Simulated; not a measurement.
# The potential step between two gates: 2H-WS2 3 layers, 2H (AA')

Two oppositely charged gates put a neutral stack in a displacement field D. The voltage between them is D/ε₀ times an electrical distance, shorter than the real one because the stack screens.

Set-up. Plane waves with PAW datasets (the program's set soft_2), PBE-D3(BJ); isolated slab, charged sheets 4 Å from the outer atoms behind model barriers, atoms held. Voltages count from the uncharged case.

| run | D/ε₀ (V/nm) | step in an electron's potential, upper less lower gate (eV) |
| --- | --- | --- |
| run 1 | −3.619 | −2.919 |
| run 2 | −1.810 | −1.460 |
| run 3 | 0.000 | 0.000 |
| run 4 | 1.810 | 1.460 |
| run 5 | 3.619 | 2.919 |
| run 6 | 5.428 | ? |

**Question.** What value belongs in the row marked “?”, and how far can the other rows tell?

A least-squares line through the 5 rows shown has slope 0.8066 and intercept 0.0000; no row lies more than 0.001 eV off it. The size of the slope, 0.807 nm, is the electrical distance; the sheets are 2.331 nm apart, and screening reaches beyond the outer atoms. At 5.428 it gives 0.8066 × 5.428 + 0.0000 = 4.378 eV, beyond the rows fitted. Rounding and scatter of the rows alone allow about ±0.001 eV there.

The run itself gives 4.372 eV: a miss of −0.006 eV, or 0.1 % of the value. Screening stays linear to within 1 % over this range.

Caveats: The gates are model sheets, not atoms. Spin-orbit coupling is left out, which changes the bands of elements this heavy.

Wall times in the study that this comes from, which may hold more runs than are used here (PBE-D3(BJ), WS2, 9 atoms, cutoff 420 eV), all on 4 threads of Arm Neoverse V1, shared host:

| run | k-mesh | runs | wall time |
| --- | --- | --- | --- |
| cell relaxation | 12×12×1 | 1 | 3 min |
| SCF, bands and DOS | 30×30×1 | 3 | 2.8 to 3.1 min each |
| SCF and bands | 30×30×1 | 3 | 3.3 min each |
